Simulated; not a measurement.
## In2O (built on the sites of a database entry of Al2O): a soft mode frozen in

Wanted: the energy along a soft mode of In2O (built on the sites of a database entry of Al2O) and the structure at the end.

Main program and level: unnamed code; DFT PBE+D4, scalar-relativistic, plane waves, PAW.

Report form: the programs' logs are mostly left out.

The structure was built from a prototype and need not be the compound's stable phase.

## Step 1: Set-up

The structure is cubic, space group Fm-3m (No. 225). The conventional cell has a = 6.338 Å, b = 6.338 Å, c = 6.338 Å, α = 90.00°, β = 90.00°, γ = 90.00°. In has 4 O at 2.74 Å nearest. Nearest to O lie 8 In at 2.74 Å. Farther neighbours and most contacts between anions are not listed.

## Step 2: Response at finite wavevector

The cell comes from relaxations at this level that are not shown. Stability and thermal properties need the whole zone. Linear response on a 4×4×4 q mesh gives force constants as far as a supercell of that size would.

The input, input.yaml:

```yaml
crystal:
  lattice:
    - [0.0, 3.1691648939, 3.1691648939]
    - [3.1691648939, 0.0, 3.1691648939]
    - [3.1691648939, 3.1691648939, 0.0]
  atoms:
    - { symbol: In, position: [0.25, 0.25, 0.25] }
    - { symbol: In, position: [0.75, 0.75, 0.75] }
    - { symbol: O, position: [0.0, 0.0, 0.0] }
kpoints:
  mp_grid: { grid: [12, 12, 12] }
hamiltonian:
  xc: pbe
  dispersion: d4
scf:
  occupations: { method: methfessel_paxton, width: 0.2 }
output:
  eigenvalues: true
phonons:
  method: dfpt
  qmesh: [4, 4, 4]
  temperatures: { t_max: 1000, t_step: 50 }
  qpath:
    path:
      - [[0.0, 0.0, 0.0], [0.5, 0.0, 0.5], [0.625, 0.25, 0.625]]
      - [[0.375, 0.375, 0.75], [0.0, 0.0, 0.0], [0.5, 0.5, 0.5], [0.5, 0.25, 0.75], [0.5, 0.0, 0.5]]
    npoints: 10
```

Launch:

```console
> dft run input.yaml --threads 8 --pin off --max-ram 14336MiB --backend cpu --events-out ev --progress --plain --runs-dir out
```

Run time: 3.2 min. Hardware: 8 threads of Intel Xeon Platinum 8488C (Sapphire Rapids), shared host; peak memory 5.4 GiB.

Numbers from this step:

| Item | Value |
| --- | --- |
| volume per atom | 21.22 Å³ |
| gap on the k-mesh | 0 eV |
| sum-rule residual before enforcement | 3.99e-5 eV/Å² |
| lowest frequency on the path | -291.8 cm⁻¹ |
| point group | m-3m |
| highest frequency on the path or at a solved wavevector | 125.2 cm⁻¹ |
| highest optical mode at the zone centre (no LO-TO term) | 103.0 cm⁻¹ |
| lowest optical zone-centre mode | -119.1 cm⁻¹ |
| lowest mode on the q mesh (acoustic modes at Γ apart) | -285.5 cm⁻¹ |

Frequencies (cm⁻¹) solved at each irreducible wavevector; negative means imaginary. Frequencies by wavevector, by row:

```tsv
q in reciprocal lattice units	star	mode 1	mode 2	mode 3	mode 4	mode 5	mode 6	mode 7	mode 8	mode 9
0 0 0	1	-119.1	-119.1	-119.1	0	0	0	103	103	103
0 0 0.25	8	-178	-158	-158	29.2	29.2	45.6	95.1	95.1	99.8
0 0 -0.5	4	-277.3	-200.8	-200.8	64.2	64.2	72.1	72.1	76.2	85
0 0.25 0.25	6	-207.4	-207.4	-53	-33.5	-33.5	59.2	83.8	110.3	110.3
0 0.25 -0.5	24	-280.2	-229.7	-214.7	-30.4	-12.5	23.9	103.1	104.7	111.4
0 0.25 -0.25	12	-274.7	-222	-175.4	-42.5	61.6	70.8	75.5	81.2	115.3
0 -0.5 -0.5	3	-285.5	-285.5	-186.5	-56.6	-43.3	-43.3	115	115	125.2
0.25 -0.5 -0.25	6	-279.7	-279.7	-229.7	-53.8	-45	71.7	71.7	118.2	123
```

Interpolated from a 4×4×4 q mesh. The phonon branches at the labelled points (cm⁻¹):

```tsv
point	branch 1	branch 2	branch 3	branch 4	branch 5	branch 6	branch 7	branch 8	branch 9
Γ	-119	-119	-119	0	0	0	103	103	103
halfway	-207	-207	-53	-34	-34	59	84	110	110
X	-286	-286	-186	-57	-43	-43	115	115	125
halfway	-288	-272	-209	-56	-38	-35	112	113	124
U	-287	-253	-239	-54	-18	19	105	107	121
jump to K	-287	-253	-239	-54	-18	19	105	107	121
halfway	-236	-167	-150	-34	55	64	80	86	112
Γ	-119	-119	-119	0	0	0	103	103	103
halfway	-178	-158	-158	29	29	46	95	95	100
L	-277	-201	-201	64	64	72	72	76	85
halfway	-286	-242	-207	-25	-10	72	73	105	110
W	-280	-280	-230	-54	-45	72	72	118	123
halfway	-291	-259	-227	-56	-44	12	104	117	124
X	-286	-286	-186	-57	-43	-43	115	115	125
```

Symmetry leaves 8 wavevectors to solve. The lowest mode among them, the acoustic zeros apart, lies at q = (0, -0.5, -0.5) and is imaginary, 285.5i cm⁻¹, so the energy falls along it. Between them the interpolated path dips to 292i cm⁻¹.

## Step 3: The mode frozen in, largest atomic shift 0 Å

The mode followed lies at q = (0, 0.25, -0.5) with frequency 280.2i cm⁻¹, one of the unstable modes though not the softest. At small amplitude the distorted cell has space group no. 12 by a symmetry search on the positions. The undistorted cell that holds it gives the zero of energy on the same k mesh.

System of this step: In2O (built on the sites of a database entry of Al2O). Symmetry: Fm-3m, No. 225, cubic system. Conventional cell: a = 6.338 Å, b = 6.338 Å, c = 6.338 Å, α = 90.00°, β = 90.00°, γ = 90.00°. Nearest to In lie 4 O at 2.74 Å. Nearest to O lie 8 In at 2.74 Å. Farther neighbours and most contacts between anions are not listed.

The input, input.yaml:

```yaml
crystal:
  lattice:
    - [0.0, -3.1691648939, -3.1691648939]
    - [6.3383297878, 3.1691648939, -3.1691648939]
    - [3.1691648939, -6.3383297878, 3.1691648939]
  atoms:
    - { symbol: In, position: [0.1875, 0.9375, 0.625] }
    - { symbol: In, position: [0.9375, 0.6875, 0.125] }
    - { symbol: In, position: [0.6875, 0.4375, 0.625] }
    - { symbol: In, position: [0.4375, 0.1875, 0.125] }
    - { symbol: In, position: [0.0625, 0.3125, 0.875] }
    - { symbol: In, position: [0.8125, 0.0625, 0.375] }
    - { symbol: In, position: [0.5625, 0.8125, 0.875] }
    - { symbol: In, position: [0.3125, 0.5625, 0.375] }
    - { symbol: O, position: [0.25, 0.25, 0.5] }
    - { symbol: O, position: [0.0, 0.0, 0.0] }
    - { symbol: O, position: [0.75, 0.75, 0.5] }
    - { symbol: O, position: [0.5, 0.5, 0.0] }
kpoints:
  mp_grid: { grid: [8, 6, 8] }
hamiltonian:
  xc: pbe
  dispersion: d4
scf:
  occupations: { method: methfessel_paxton, width: 0.2 }
output:
  forces: true
  stress: true
  eigenvalues: true
```

Run time: 10 s. Hardware: 8 threads; peak memory 2.1 GiB.

This step gave:

- pressure: 0.002102 GPa
- energy from the undistorted cell: 0 meV/atom

The run ends at a pressure of 0.00 GPa, with forces up to 9.1e-4 eV/Å.

## Step 4: The mode frozen in, largest atomic shift 0.6 Å

The atoms are moved along the unstable eigenvector, the largest shift by 0.6 Å, with the cell fixed.

The input, input.yaml:

```yaml
crystal:
  lattice:
    - [0.0, -3.1691648939, -3.1691648939]
    - [6.3383297878, 3.1691648939, -3.1691648939]
    - [3.1691648939, -6.3383297878, 3.1691648939]
  atoms:
    - { symbol: In, position: [0.1873680574, 0.936521132, 0.6252638851] }
    - { symbol: In, position: [0.9383224821, 0.6876749159, 0.1233550358] }
    - { symbol: In, position: [0.6876319426, 0.438478868, 0.6247361149] }
    - { symbol: In, position: [0.4366775179, 0.1873250841, 0.1266449642] }
    - { symbol: In, position: [0.0626319426, 0.313478868, 0.8747361149] }
    - { symbol: In, position: [0.8133224821, 0.0626749159, 0.3733550358] }
    - { symbol: In, position: [0.5623680574, 0.811521132, 0.8752638851] }
    - { symbol: In, position: [0.3116775179, 0.5623250841, 0.3766449642] }
    - { symbol: O, position: [0.2246441903, 0.1977228455, 0.5507116194] }
    - { symbol: O, position: [0.0253558097, 0.0522771545, -0.0507116194] }
    - { symbol: O, position: [0.7753558097, 0.8022771545, 0.4492883806] }
    - { symbol: O, position: [0.4746441903, 0.4477228455, 0.0507116194] }
kpoints:
  mp_grid: { grid: [8, 6, 8] }
hamiltonian:
  xc: pbe
  dispersion: d4
scf:
  occupations: { method: methfessel_paxton, width: 0.2 }
output:
  forces: true
  stress: true
  eigenvalues: true
```

Run time: 10 s. Hardware: 8 threads; peak memory 2.1 GiB; 81 s of CPU time.

This step gave:

```yaml
pressure: -0.6822 GPa
energy_from_the_undistorted_cell: -169.1 meV/atom
```

The energy, extrapolated to zero smearing, is -169.07 meV/atom against the undistorted cell.

The run ends at a pressure of -0.68 GPa, with forces up to 1.1 eV/Å.

## Step 5: Energy along the mode, all amplitudes (two of the runs are shown above)

An imaginary frequency means negative curvature, so the energy should fall and then rise again as anharmonic terms take over.

This step gave:

```yaml
depth_at_the_lowest_point_sampled: 169.1 meV/atom
largest_atomic_shift_at_that_point: 0.6 Å
```

Energy from the parent against largest atomic shift:

```tsv
largest atomic shift (Å)	energy from the parent (meV/atom)
0.000	0
0.040	-1.19
0.080	-4.72
0.140	-14.1
0.220	-33.1
0.320	-65.3
0.450	-116
0.600	-169
```

Displacement at unit largest shift by atom:

```tsv
atom	x (Å)	y (Å)	z (Å)	size
In1	-0.01	-0.01	0.01	0.01
In2	-0.01	0.01	-0.01	0.02
In3	0.01	0.01	-0.01	0.01
In4	0.01	-0.01	0.01	0.02
In5	0.01	0.01	-0.01	0.01
In6	-0.01	0.01	-0.01	0.02
In7	-0.01	-0.01	0.01	0.01
In8	0.01	-0.01	0.01	0.02
O9	-0.28	-0.68	0.68	1.00
O10	0.28	0.68	-0.68	1.00
O11	0.28	0.68	-0.68	1.00
O12	-0.28	-0.68	0.68	1.00
```

The lowest of the steps tried is the last one, at 0.6 Å, 169 meV/atom below the parent; the bottom of the well need not coincide with a step.

## Step 6: Relaxation from the frozen mode

Starting from the lowest point found, all atoms and the cell are let go, so that strain and other modes of the same symmetry can join in.

input.yaml, as its differences from that of step 4:

```diff
@@ -29 +29,6 @@
   eigenvalues: true
+relax:
+  adjacent_minimum: "off"
+  f_tol: 0.002
+  max_steps: 120
+  cell: { stress_tol: 0.03 }
```

It took 9.5 min on 8 threads; peak memory 2.5 GiB; 74 min of CPU time.

The steps of the relaxation (22 of 46):

```tsv
step	energy less that of the first step (eV)	largest force component (eV/Å)	pressure (GPa)	volume (Å³)
1	0.0000	0.7736	-0.68	254.64
3	-1.5742	0.7459	-1.30	248.75
5	-3.1711	0.3449	0.87	237.56
7	-4.2496	0.5632	1.10	233.82
10	-4.3262	0.3612	-0.49	241.26
12	-4.3810	0.0409	0.03	238.91
14	-4.3819	0.0065	0.03	239.11
16*	-4.5807	0.0245	0.96	239.15
18	-4.6747	0.0416	0.22	243.34
20	-4.6775	0.0266	-0.06	243.66
22	-4.6789	0.0055	0.01	243.11
25*	-4.7006	0.0021	0.10	243.17
27	-4.7024	0.0151	0.00	243.53
29	-4.7078	0.0176	0.03	242.74
31	-4.7089	0.0266	0.01	242.29
33	-4.7090	0.0154	0.01	242.41
35	-4.7092	0.0035	0.00	242.37
37	-4.7092	0.0006	0.00	242.38
40	-4.7143	0.0161	0.03	242.14
42	-4.7142	0.0128	0.04	242.25
44*	-4.7144	0.0016	0.00	242.29
46*	-4.7145	0.0007	0.00	242.27
```

Relaxation steps marked * repeat the geometry before them on a plane-wave basis chosen anew for their cell, so energy and pressure can jump there. Other such steps can lie between the rows shown. Relaxation steps 8, 10, 26, 30, 32, 36, 42 were tried and not accepted.

The run keeps the 4 symmetry operations that it works with, so distortions that break them were not tested.

```tsv
cell as run	before	after	change
a (Å)	4.482	3.439	-23.3 %
b (Å)	7.763	9.850	+26.9 %
c (Å)	7.763	7.871	+1.4 %
α (°)	99.59	110.84	+11.3 %
β (°)	73.22	77.38	+5.7 %
volume (Å³/atom)	21.22	20.19	-4.9 %
```

The atoms that moved most (Å, as changes of fractional coordinates times the final cell):

```tsv
atom	dx	dy	dz	length
O12	-0.780	-0.585	0.585	1.137
O11	0.780	0.585	-0.585	1.137
O9	-0.261	-0.439	0.439	0.674
O10	0.261	0.439	-0.439	0.674
In6	0.651	0.108	-0.108	0.669
In4	-0.651	-0.108	0.108	0.669
In2	0.315	-0.090	0.090	0.340
In8	-0.315	0.090	-0.090	0.340
```

The relaxed structure:

```cif
data_structure
_symmetry_space_group_name_H-M 'P 1'
_symmetry_Int_Tables_number 1
_cell_length_a 3.4389
_cell_length_b 9.8496
_cell_length_c 7.8713
_cell_angle_alpha 110.841
_cell_angle_beta 77.382
_cell_angle_gamma 90.000
_cell_volume 242.27
loop_
_atom_site_label
_atom_site_type_symbol
_atom_site_fract_x
_atom_site_fract_y
_atom_site_fract_z
_atom_site_occupancy
In1 In 0.19006 0.92791 0.61988 1
In2 In 0.91747 0.71607 0.16505 1
In3 In 0.68095 0.46968 0.63810 1
In4 In 0.45721 0.11465 0.08558 1
In5 In 0.05994 0.32209 0.88012 1
In6 In 0.79279 0.13535 0.41442 1
In7 In 0.56905 0.78032 0.86190 1
In8 In 0.33253 0.53393 0.33495 1
O9 O 0.20259 0.14980 0.59481 1
O10 O 0.04741 0.10020 0.90519 1
O11 O 0.78557 0.91098 0.42886 1
O12 O 0.46443 0.33902 0.07114 1
```

Numbers from this step:

```yaml
pressure: 0.001618 GPa
volume_per_atom: 20.19 Å³
```

The distorted start has space group C2/m; the relaxation ends in C2/m.

## Step 7: The phases reached

The phases reached along the modes that were followed are set side by side.

Energies are those of the first relaxation, on the mesh of the frozen mode; space group, volume and gap are those of the last relaxation. Phases, by row:

```tsv
mode frozen in	space group	energy from parent (meV/atom)	volume (Å³/atom)	gap on mesh (eV)	lowest zone-centre optical mode (cm⁻¹)	largest shift (Å)
parent	Fm-3m	0	21.22	0	–	–
q = (0, -0.5, -0.5), 286i cm⁻¹	Pmmn	-395.4	20.38	0	-101.2	1.4
q = (0, -0.5, -0.5), 286i cm⁻¹	Cmmm	-438.3	24.44	0	64.9	1.379
q = (0, -0.5, -0.5), 286i cm⁻¹	Cmmm	-438.3	24.44	0	64.9	1.379
q = (0, 0.25, -0.5), 280i cm⁻¹	C2/m	-561.7	20.19	0	–	1.856
```

## Step 8: Outcome

```
unstable mode of the parent                                                      : q = (0, 0.25, -0.5), 280i cm⁻¹
depth at the lowest point sampled                                                : 169 meV/atom
largest atomic shift at that point                                               : 0.6 Å
space group reached (within 0.01 Å)                                              : C2/m
energy gained over the parent (first relaxation, on the mesh of the frozen mode) : 562 meV/atom
volume per atom, phase reached                                                   : 20.2 Å³
```

In words: Along this mode the structure falls into C2/m, 562 meV/atom below the parent. At the parent's cell the well is 169.1 meV/atom deep on the steps tried, with its lowest point at a shift of 0.6 Å. That is the last step tried, so the steps alone don't bracket the bottom of the well. Relaxing atoms and cell changes the gain by +392.64 meV/atom against the lowest step (energies at zero smearing). Most of the total comes from this relaxation. The modes of the phase reached were not computed on this path. Of the 4 patterns followed to their end from this parent, this one reaches the lowest energy. Each path keeps the symmetry of its pattern, so a lower phase may lie along a pattern not tried. With no gap, or one that is small against the smearing, the frequencies hang on the k mesh and the smearing, most of all near Kohn anomalies. A phonon run warned that its eigensolver left some bands unconverged in a pass. In the phonons the program treats the change of the C6 weights of the dispersion term with coordination only in part. The starting cell was built on a prototype and not taken from a measurement, so the phase need not exist.

[Logs are printed without paths, hosts, clocks, repeated set-up lines and the standing remarks that a program may print on its own settings, such as how far it seeks lower states.]

[Hosts, paths, dates, database ids (printed as entryN), source tags and the programs' standing remarks are cut or masked in the printed files.]
